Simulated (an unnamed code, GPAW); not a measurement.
# Ballistic transport through ethene-1,2-dithiol between two Ir chains, from relaxation to T(E)

Aim: the conductance of ethene-1,2-dithiol between two Ir chains after relaxation, and whether geometry, basis or functional moves it most.

Main program and level: GPAW 26.7.0 and the unnamed code; unnamed-code plane waves; relaxation of the junction with the lead ends held; PAW set soft_1, in the first sound run; inputs show where later runs differ.

**1. Set-up**

The cell holds 22 atoms: 16 Ir, 2 S, 2 H and 2 C. Cell: a = 9.456 Å, b = 9.000 Å, c = 41.453 Å, α = 90.0°, β = 90.0°, γ = 90.0°. Regions: left lead, 8 atoms (8 Ir); channel, 6 atoms (2 S, 2 H and 2 C); right lead, 8 atoms (8 Ir). Vacuum lies along a and b. The structure is stacked along c, and the current runs across the ab planes.

**2. Relaxation**

Transmission follows bond lengths closely, so the atoms between the held lead ends are relaxed first, from a slightly shaken start that lets symmetry break.

Contents of input.yaml:

```yaml
crystal:
  lattice:
    - [9.455512355, 0.0, 0.0]
    - [0.0, 9.0, 0.0]
    - [0.0, 0.0, 41.4527078065]
  atoms:
    - { symbol: Ir, position: [0.5, 0.5, 0.0277424579] }
    - { symbol: Ir, position: [0.5, 0.5, 0.0832273736] }
    - { symbol: Ir, position: [0.5, 0.5, 0.1387122894] }
    - { symbol: Ir, position: [0.5, 0.5, 0.1941972051] }
    - { symbol: Ir, position: [0.5, 0.5, 0.2496821208] }
    - { symbol: Ir, position: [0.5, 0.5, 0.3051670366] }
    - { symbol: Ir, position: [0.4955657027, 0.495986635, 0.359709479] }
    - { symbol: Ir, position: [0.4980243735, 0.5048242671, 0.4149779711] }
    - { symbol: S, position: [0.3467099334, 0.5042087097, 0.4615001527] }
    - { symbol: H, position: [0.6358519343, 0.5015742404, 0.4810391557] }
    - { symbol: C, position: [0.4362825761, 0.502973252, 0.4998050561] }
    - { symbol: C, position: [0.5691278573, 0.4970863554, 0.5001038137] }
    - { symbol: H, position: [0.3582639103, 0.4987891233, 0.5199795244] }
    - { symbol: S, position: [0.6521190079, 0.5027208562, 0.5381680347] }
    - { symbol: Ir, position: [0.497962455, 0.4974490375, 0.5853255369] }
    - { symbol: Ir, position: [0.5005369197, 0.4970069115, 0.6386576351] }
    - { symbol: Ir, position: [0.5, 0.5, 0.6948329634] }
    - { symbol: Ir, position: [0.5, 0.5, 0.7503178792] }
    - { symbol: Ir, position: [0.5, 0.5, 0.8058027949] }
    - { symbol: Ir, position: [0.5, 0.5, 0.8612877106] }
    - { symbol: Ir, position: [0.5, 0.5, 0.9167726264] }
    - { symbol: Ir, position: [0.5, 0.5, 0.9722575421] }
kpoints:
  mp_grid: { grid: [1, 1, 2] }
hamiltonian:
  xc: pbe
  pseudopotentials: { kind: paw, paw: { folder: soft_1 } }
scf:
  occupations: { method: fermi_dirac, width: 0.1 }
relax:
  f_tol: 0.03
  max_steps: 80
  constraints: [{ sites: [0, 1, 2, 3, 4, 5, 16, 17, 18, 19, 20, 21] }]
```

Command:

```sh
$ dft run input.yaml --threads 4 --pin off --max-ram 8192MiB --backend cpu --events-out ev --progress --plain --runs-dir out
```

Numbers of over 12 decimals in the logs are rounded to 6 here.

What it wrote:

```text
Engine: dft, aarch64-unknown-linux-gnu
Pseudopotentials: kind: paw
Pseudopotential: Ir, paw, valence charge 17, recommended cutoff 420 eV (normal), soft_1/Ir.paw
Pseudopotential: S, paw, valence charge 6, recommended cutoff 420 eV (normal), soft_1/S.paw
Pseudopotential: H, paw, valence charge 1, recommended cutoff 420 eV (normal), soft_1/H.paw
Pseudopotential: C, paw, valence charge 4, recommended cutoff 420 eV (normal), soft_1/C.paw
Functional definition: PBE
  parameter kappa = 0.804
  parameter beta = 0.066725
  exchange = pbe_x(kappa = kappa, mu = beta*pi^2/3)
  correlation = pbe_c(beta = beta)
Crystal: 22 atoms, lattice volume = 3527.609 Å³
Basis set: ecut = 420 eV, 68771 PW (Γ), exchange–correlation on 128×128×576 points (8 copies of the dense FFT grid, shifted against one another)
Bands: 177, of which v1, the nominal top of the filled ones, is band 147 counted from 1 (146 counted from 0)
Symmetry: 1 space group operations
Space group: P1 (ITA 1), of the structure as read, at distance tolerance 1.5e-4 Å
k-points: 2
Non-local potential: Ir, projectors of the file, l = 0: 3, l = 1: 2, l = 2: 2, l = 3: 1
Non-local potential: S, projectors of the file, l = 0: 2, l = 1: 2, l = 2: 1
Non-local potential: H, projectors of the file, l = 0: 2, l = 1: 1
Non-local potential: C, projectors of the file, l = 0: 2, l = 1: 2, l = 2: 1
PAW form: soft (Blöchl's): semilocal exchange-correlation on the pseudo side does not see the compensation charge
PAW one-centre angular grid: Ir, 590 points (default); XC on 64 Gauss nodes
PAW one-centre angular grid: S, 110 points (default); XC on 64 Gauss nodes
PAW one-centre angular grid: H, 110 points (default); XC on 64 Gauss nodes
PAW one-centre angular grid: C, 110 points (default); XC on 64 Gauss nodes
Initial density: superposition of atomic densities (neutral atoms: chi_scale 0, normalization atom)
Initial wavefunctions: pseudopotential atomic-orbital guess
Functional: x = pbe(κ = 0.804, μ = 0.219515), c = pbe(β = 0.066725)
SCF iter   1: F=—  HF=-193271.170854 eV  |F-HF|=—  |Δ(HF+E_count)|=         —  Δρ=2.55e-2  dr2=2.84e1  ethr=3.10e-3  ⟨swp⟩=6.5  Hψ=1545  notcnv=0
preconditioner: auto → LDOS  [metal: Δε(μ)=0.012 eV  Ē_g=4.450 eV  σ=0.100 eV  W_gap=0.03  n_scr=362 (ndim 8)  ℏωp=8.0 eV  f_vac=0.749  D(μ)=44.32/eV (n_scr^D=182)  β→1.0]
SCF iter   2: F=—  HF=-193265.784981 eV  |F-HF|=—  |Δ(HF+E_count)|=    5.39e0  Δρ=1.20e-2  dr2=5.29e0  ethr=3.10e-3  ⟨swp⟩=4.5  Hψ=874  notcnv=0  defer=4
SCF iter   3: F=—  HF=-193265.149584 eV  |F-HF|=—  |Δ(HF+E_count)|=   6.35e-1  Δρ=4.54e-3  dr2=8.86e-1  ethr=1.80e-3  ⟨swp⟩=3.0  Hψ=835  notcnv=0  defer=7
SCF iter   4: F=—  HF=-193265.024550 eV  |F-HF|=—  |Δ(HF+E_count)|=   1.25e-1  Δρ=1.24e-3  dr2=8.45e-2  ethr=3.02e-4  ⟨swp⟩=2.0  Hψ=554  notcnv=0  defer=7
SCF iter   5: F=—  HF=-193265.017889 eV  |F-HF|=—  |Δ(HF+E_count)|=   6.66e-3  Δρ=4.10e-4  dr2=1.40e-2  ethr=2.88e-5  ⟨swp⟩=2.0  Hψ=600  notcnv=0  defer=7
SCF iter   6: F=—  HF=-193265.019821 eV  |F-HF|=—  |Δ(HF+E_count)|=   1.93e-3  Δρ=2.22e-4  dr2=2.88e-3  ethr=4.78e-6  ⟨swp⟩=2.0  Hψ=523  notcnv=0  defer=7
SCF iter   7: F=—  HF=-193265.019676 eV  |F-HF|=—  |Δ(HF+E_count)|=   1.45e-4  Δρ=7.50e-5  dr2=4.40e-4  ethr=9.79e-7  ⟨swp⟩=2.0  Hψ=492  notcnv=0  defer=7
SCF iter   8: F=—  HF=-193265.019701 eV  |F-HF|=—  |Δ(HF+E_count)|=   2.51e-5  Δρ=3.71e-5  dr2=1.17e-4  ethr=1.50e-7  ⟨swp⟩=2.0  Hψ=468  notcnv=0  defer=7
SCF iter   9: F=—  HF=-193265.019717 eV  |F-HF|=—  |Δ(HF+E_count)|=   1.56e-5  Δρ=1.72e-5  dr2=2.46e-5  ethr=3.99e-8  ⟨swp⟩=2.0  Hψ=425  notcnv=0  defer=7
SCF iter  10: F=-193265.019713 eV  HF=-193265.019718 eV  |F-HF|=4.38e-6  |Δ(HF+E_count)|=   1.19e-6  Δρ=8.42e-6  dr2=5.90e-6  ethr=7.65e-9  ⟨swp⟩=4.0  Hψ=1076  notcnv=0
SCF 1 converged in 10 iterations: F = -193265.019713 eV  dr2 = 5.90e-6
  greatest PAW one-centre occupation: 1.000 electrons in one spin orbital (limit 2), on the Ir atom at site 6 (counted from 0), in its partial waves of l = 0
relax step   1: F+E_penalty+E_count = -193265.01971339 eV  Δ(F+E_penalty+E_count) = +0.000e0 eV  max|allowed force component| = 7.289e0 eV/Å  Δτ_max = 0.0000 Å  (10 SCF iters, dr2 threshold 2.25e-5 eV, accepted)
Initial density: handed on by an earlier stage of this run
Initial wavefunctions: those handed on with the density
iter 1 solved again at ethr=5.01e-4 eV; its pass at ethr=3.10e-3 eV (dr2=1.47e0 eV) is discarded
SCF iter   1: F=—  HF=-193266.392011 eV  |F-HF|=—  |Δ(HF+E_count)|=         —  Δρ=6.14e-3  dr2=1.49e0  ethr=5.01e-4  ⟨swp⟩=1.0  Hψ=1438  notcnv=0  defer=7
preconditioner: auto → LDOS  [metal: Δε(μ)=0.052 eV  Ē_g=4.335 eV  σ=0.100 eV  W_gap=0.13  n_scr=362 (ndim 8)  ℏωp=8.1 eV  f_vac=0.766  D(μ)=51.54/eV (n_scr^D=276)  β→1.0]
SCF iter   2: F=—  HF=-193266.289836 eV  |F-HF|=—  |Δ(HF+E_count)|=   1.02e-1  Δρ=2.76e-3  dr2=3.49e-1  ethr=5.01e-4  ⟨swp⟩=3.0  Hψ=673  notcnv=0  defer=7
SCF iter   3: F=—  HF=-193266.220742 eV  |F-HF|=—  |Δ(HF+E_count)|=   6.91e-2  Δρ=1.23e-3  dr2=9.24e-2  ethr=1.19e-4  ⟨swp⟩=3.0  Hψ=703  notcnv=0  defer=7
SCF iter   4: F=—  HF=-193266.204535 eV  |F-HF|=—  |Δ(HF+E_count)|=   1.62e-2  Δρ=3.03e-4  dr2=8.24e-3  ethr=3.14e-5  ⟨swp⟩=2.0  Hψ=568  notcnv=0  defer=7
SCF iter   5: F=—  HF=-193266.204150 eV  |F-HF|=—  |Δ(HF+E_count)|=   3.85e-4  Δρ=1.24e-4  dr2=1.27e-3  ethr=2.80e-6  ⟨swp⟩=2.0  Hψ=460  notcnv=0  defer=7
SCF iter   6: F=—  HF=-193266.204165 eV  |F-HF|=—  |Δ(HF+E_count)|=   1.48e-5  Δρ=6.89e-5  dr2=3.67e-4  ethr=4.32e-7  ⟨swp⟩=2.0  Hψ=486  notcnv=0  defer=7
SCF iter   7: F=-193266.204104 eV  HF=-193266.204165 eV  |F-HF|=6.13e-5  |Δ(HF+E_count)|=   2.54e-7  Δρ=3.16e-5  dr2=8.08e-5  ethr=3.40e-8  ⟨swp⟩=3.5  Hψ=1227  notcnv=0
SCF 2 converged in 7 iterations: F = -193266.204104 eV  dr2 = 8.08e-5
relax step   2: F+E_penalty+E_count = -193266.20410360 eV  Δ(F+E_penalty+E_count) = -1.184e0 eV  max|allowed force component| = 2.492e0 eV/Å  Δτ_max = 0.1962 Å  (7 SCF iters, dr2 threshold 1.00e-4 eV, accepted)
iter 1 solved again at ethr=2.63e-4 eV; its pass at ethr=3.10e-3 eV (dr2=7.74e-1 eV) is discarded
SCF iter   1: F=—  HF=-193266.888147 eV  |F-HF|=—  |Δ(HF+E_count)|=         —  Δρ=5.21e-3  dr2=9.72e-1  ethr=2.63e-4  ⟨swp⟩=1.0  Hψ=1338  notcnv=0  defer=8
eigensolver tolerance schedule calibrated: the retry pair's looser diagonalisation under-reported the residual by θ = 0.20 (0.19/decade); ethr = c·dr2/N_el runs at the constant in force after the calibration composes with the one it found (an armed cap, an earlier calibration), c = 2.8e-2
preconditioner: auto → LDOS  [metal: Δε(μ)=0.014 eV  Ē_g=4.339 eV  σ=0.100 eV  W_gap=0.03  n_scr=362 (ndim 8)  ℏωp=8.1 eV  f_vac=0.766  D(μ)=51.72/eV (n_scr^D=276)  β→1.0]
SCF iter   2: F=—  HF=-193266.822070 eV  |F-HF|=—  |Δ(HF+E_count)|=   6.61e-2  Δρ=2.54e-3  dr2=2.10e-1  ethr=9.11e-5  ⟨swp⟩=3.0  Hψ=697  notcnv=0  defer=8
SCF iter   3: F=—  HF=-193266.786674 eV  |F-HF|=—  |Δ(HF+E_count)|=   3.54e-2  Δρ=1.18e-3  dr2=8.44e-2  ethr=1.97e-5  ⟨swp⟩=3.0  Hψ=699  notcnv=0  defer=8
SCF iter   4: F=—  HF=-193266.777022 eV  |F-HF|=—  |Δ(HF+E_count)|=   9.65e-3  Δρ=4.11e-4  dr2=1.04e-2  ethr=7.91e-6  ⟨swp⟩=2.0  Hψ=581  notcnv=0  defer=8
SCF iter   5: F=—  HF=-193266.775850 eV  |F-HF|=—  |Δ(HF+E_count)|=   1.17e-3  Δρ=1.29e-4  dr2=1.41e-3  ethr=9.76e-7  ⟨swp⟩=2.0  Hψ=590  notcnv=0  defer=8
SCF iter   6: F=—  HF=-193266.775831 eV  |F-HF|=—  |Δ(HF+E_count)|=   1.87e-5  Δρ=5.01e-5  dr2=2.05e-4  ethr=1.33e-7  ⟨swp⟩=2.0  Hψ=507  notcnv=0  defer=8
SCF iter   7: F=-193266.775821 eV  HF=-193266.775847 eV  |F-HF|=2.67e-5  |Δ(HF+E_count)|=   1.63e-5  Δρ=1.90e-5  dr2=3.68e-5  ethr=9.37e-9  ⟨swp⟩=2.0  Hψ=1174  notcnv=0
SCF 3 converged in 7 iterations: F = -193266.775821 eV  dr2 = 3.68e-5
relax step   3: F+E_penalty+E_count = -193266.77582052 eV  Δ(F+E_penalty+E_count) = -5.717e-1 eV  max|allowed force component| = 1.342e0 eV/Å  Δτ_max = 0.1956 Å  (7 SCF iters, dr2 threshold 1.00e-4 eV, accepted)
[...]
relax step   4: F+E_penalty+E_count = -193267.14179565 eV  Δ(F+E_penalty+E_count) = -3.660e-1 eV  max|allowed force component| = 7.010e-1 eV/Å  Δτ_max = 0.1957 Å  (7 SCF iters, dr2 threshold 1.00e-4 eV, accepted)
[...]
relax step   5: F+E_penalty+E_count = -193267.44713776 eV  Δ(F+E_penalty+E_count) = -3.053e-1 eV  max|allowed force component| = 5.622e-1 eV/Å  Δτ_max = 0.1956 Å  (7 SCF iters, dr2 threshold 1.00e-4 eV, accepted)
[...]
relax step   6: F+E_penalty+E_count = -193267.66267904 eV  Δ(F+E_penalty+E_count) = -2.155e-1 eV  max|allowed force component| = 3.131e-1 eV/Å  Δτ_max = 0.2000 Å  (8 SCF iters, dr2 threshold 8.63e-5 eV, accepted)
[...]
relax step   7: F+E_penalty+E_count = -193267.70341167 eV  Δ(F+E_penalty+E_count) = -4.073e-2 eV  max|allowed force component| = 2.795e-1 eV/Å  Δτ_max = 0.2000 Å  (8 SCF iters, dr2 threshold 3.04e-5 eV, accepted)
[...]
relax step   8: F+E_penalty+E_count = -193267.72739561 eV  Δ(F+E_penalty+E_count) = -2.398e-2 eV  max|allowed force component| = 8.760e-2 eV/Å  Δτ_max = 0.0958 Å  (7 SCF iters, dr2 threshold 2.42e-5 eV, accepted)
SCF iter   1: F=—  HF=-193267.727745 eV  |F-HF|=—  |Δ(HF+E_count)|=         —  Δρ=4.43e-4  dr2=5.34e-3  ethr=2.24e-5  ⟨swp⟩=3.0  Hψ=646  notcnv=0  defer=6
preconditioner: auto → LDOS  [metal: Δε(μ)=0.033 eV  Ē_g=4.356 eV  σ=0.100 eV  W_gap=0.08  n_scr=362 (ndim 8)  ℏωp=8.1 eV  f_vac=0.766  D(μ)=48.35/eV (n_scr^D=244)  β→1.0]
SCF iter   2: F=—  HF=-193267.727418 eV  |F-HF|=—  |Δ(HF+E_count)|=   3.27e-4  Δρ=1.49e-4  dr2=1.22e-3  ethr=1.82e-6  ⟨swp⟩=2.0  Hψ=681  notcnv=0  defer=6
SCF iter   3: F=—  HF=-193267.727330 eV  |F-HF|=—  |Δ(HF+E_count)|=   8.81e-5  Δρ=6.78e-5  dr2=2.98e-4  ethr=4.16e-7  ⟨swp⟩=2.5  Hψ=588  notcnv=0  defer=6
SCF iter   4: F=—  HF=-193267.727294 eV  |F-HF|=—  |Δ(HF+E_count)|=   3.57e-5  Δρ=2.11e-5  dr2=3.10e-5  ethr=1.01e-7  ⟨swp⟩=2.0  Hψ=495  notcnv=0  defer=6
SCF iter   5: F=—  HF=-193267.728749 eV  |F-HF|=—  |Δ(HF+E_count)|=   1.45e-3  Δρ=1.18e-5  dr2=1.30e-5  ethr=1.05e-8  ⟨swp⟩=2.0  Hψ=529  notcnv=0  defer=6
SCF iter   6: F=—  HF=-193267.728750 eV  |F-HF|=—  |Δ(HF+E_count)|=   8.75e-7  Δρ=4.86e-6  dr2=1.71e-6  ethr=4.41e-9  ⟨swp⟩=2.0  Hψ=352  notcnv=0  defer=6
SCF iter   7: F=—  HF=-193267.728750 eV  |F-HF|=—  |Δ(HF+E_count)|=   1.15e-7  Δρ=1.52e-6  dr2=1.56e-7  ethr=5.82e-10  ⟨swp⟩=2.0  Hψ=439  notcnv=0  defer=6
SCF iter   8: F=-193267.728750 eV  HF=-193267.728750 eV  |F-HF|=1.25e-8  |Δ(HF+E_count)|=   3.55e-8  Δρ=6.34e-7  dr2=2.57e-8  ethr=3.40e-11  ⟨swp⟩=4.0  Hψ=1125  notcnv=0
SCF 9 converged in 8 iterations: F = -193267.728750 eV  dr2 = 2.57e-8
relax step   9: F+E_penalty+E_count = -193267.72874975 eV  Δ(F+E_penalty+E_count) = -1.354e-3 eV  max|allowed force component| = 2.407e-2 eV/Å  Δτ_max = 0.0180 Å  (8 SCF iters, accepted)
SCF converged after 8 iterations
Free energy (F): -193267.728750 eV
Harris-Foulkes:  -193267.728750 eV  (|F-HF|=1.25e-8)
Internal energy: -193266.199454 eV  (E = F + TS)
E sigma→0 (E₀):  -193266.964102 eV
Entropy (-TS):   -1.529296 eV (-69.513 meV/atom)
Fermi energy:    -3.391458 eV
--- Per-component energies (eV) ---
  E_band       = -9020.872083
  E_kinetic    = 9011.909492
  E_local      = -90866.614323  (includes V_loc(G=0)·N_el)
  E_nonlocal   = 3200.281276
  E_hartree    = 39248.681500
  E_xc         = -3903.013746
  E_vxc        = -4311.051241  (∫ρ·V_xc dr)
  E_paw        = -149676.667990  (= ΣΔE_a)
  E_vpaw       = -4552.766819  (= ΣTr[D̂ρ^β])
  E_aug_tail   = 0.003721  (compensation charges beyond the density's cutoff)
  E_ewald      = -280.779385
  E_smearing   = -1.529296  (= −TS)
  E_closure    = 0.000000  (closes the sum)
  Σ components = -193267.728750   (vs F -193267.728750, Δ=0.00e0)
--- Forces (eV/Å), atoms counted from 1 ---
  atom   1  Ir    -0.01865966     0.00007258    -0.00103576
  atom   2  Ir    -0.03607877     0.00005787    -0.02535730
  atom   3  Ir     0.03957132    -0.00003293    -0.06038951
  atom   4  Ir    -0.04613757    -0.00045428     0.12631129
  atom   5  Ir    -0.39312715    -0.00709967     0.10924479
  atom   6  Ir     0.51834940     0.00882500     0.43528519
  atom   7  Ir     0.00181827     0.00051808    -0.00148885
  atom   8  Ir    -0.00321044    -0.00253774     0.00977885
  atom   9  S      0.01018671    -0.00115831    -0.00974102
  atom  10  H      0.00503327    -0.00021012    -0.00654171
  atom  11  C      0.02391005     0.00042661     0.01462050
  atom  12  C     -0.02406533    -0.00210402    -0.01568664
  atom  13  H     -0.00471016     0.00140889     0.00682662
  atom  14  S     -0.01013829     0.00147609     0.00968499
  atom  15  Ir     0.00321288     0.00209715    -0.00920612
  atom  16  Ir    -0.00150765     0.00101073     0.00114251
  atom  17  Ir    -0.51887607     0.00118058    -0.43473780
  atom  18  Ir     0.39312600    -0.00393709    -0.10937848
  atom  19  Ir     0.04611416    -0.00005314    -0.12603149
  atom  20  Ir    -0.03956645    -0.00029675     0.06037356
  atom  21  Ir     0.03607317     0.00029039     0.02521348
  atom  22  Ir     0.01868141     0.00052219     0.00111397
  max |Σ_I F_I| component: 2.08e-6 eV/Å
--- Relaxed structure (9 steps of the walk, 9 accepted, 0 SCFs on fresh bases) ---
  F+E_penalty+E_count = -193267.72874975 eV   max|allowed force component| = 2.407e-2 eV/Å
  atoms:
    - { symbol: Ir, position: [0.5, 0.5, 0.027742] }
    - { symbol: Ir, position: [0.5, 0.5, 0.0832273736] }
    - { symbol: Ir, position: [0.5, 0.5, 0.138712] }
    - { symbol: Ir, position: [0.5, 0.5, 0.1941972051] }
    - { symbol: Ir, position: [0.5, 0.5, 0.249682] }
    - { symbol: Ir, position: [0.5, 0.5, 0.305167] }
    - { symbol: Ir, position: [0.390096, 0.498160, 0.355039] }
    - { symbol: Ir, position: [0.489911, 0.500042, 0.405655] }
    - { symbol: S, position: [0.377707, 0.498138, 0.452322] }
    - { symbol: H, position: [0.660258, 0.500875, 0.492254] }
    - { symbol: C, position: [0.434427, 0.498120, 0.492571] }
    - { symbol: C, position: [0.565463, 0.499495, 0.507433] }
    - { symbol: H, position: [0.339622, 0.496583, 0.507746] }
    - { symbol: S, position: [0.622205, 0.499201, 0.547680] }
    - { symbol: Ir, position: [0.509994, 0.498293, 0.594345] }
    - { symbol: Ir, position: [0.609865, 0.498708, 0.644957] }
    - { symbol: Ir, position: [0.5, 0.5, 0.694833] }
    - { symbol: Ir, position: [0.5, 0.5, 0.750318] }
    - { symbol: Ir, position: [0.5, 0.5, 0.805803] }
    - { symbol: Ir, position: [0.5, 0.5, 0.8612877106] }
    - { symbol: Ir, position: [0.5, 0.5, 0.916773] }
    - { symbol: Ir, position: [0.5, 0.5, 0.9722575421] }
```

The job ended after 2.8 min (4 threads of Arm Neoverse V2, shared host; peak memory 5.4 GiB).

Relaxation path:

```csv
step,energy less that of the first step (eV),largest force component (eV/Å)
1,0.0000,7.2893
2,-1.1844,2.4919
3,-1.7561,1.3420
4,-2.1221,0.7010
5,-2.4274,0.5622
6,-2.6430,0.3131
7,-2.6837,0.2795
8,-2.7077,0.0876
9,-2.7090,0.0241
```

The atoms that moved most (Å):

```csv
atom,dx,dy,dz,length
Ir16,1.034,0.015,0.261,1.066
Ir7,-0.997,0.020,-0.194,1.016
H13,-0.176,-0.020,-0.507,0.537
H10,0.231,-0.006,0.465,0.519
S14,-0.283,-0.032,0.394,0.486
S9,0.293,-0.055,-0.380,0.483
Ir8,-0.077,-0.043,-0.386,0.396
Ir15,0.114,0.008,0.374,0.391
```

Numbers from this step:

```yaml
free_energy: -193267.7287 eV
smearing_term_ts: 1.529 eV
symmetry_operations: 1
```

The relaxation lowered the energy of the cell by 2.71 eV.

(Continued in part 2 of 3.)

[Logs are printed without paths, hosts, clocks, repeated set-up lines and the standing remarks that a program may print on its own settings, such as how far it seeks lower states.]

[Hosts, paths, dates, database ids (printed as entryN), source tags and the programs' standing remarks are cut or masked in the printed files.]
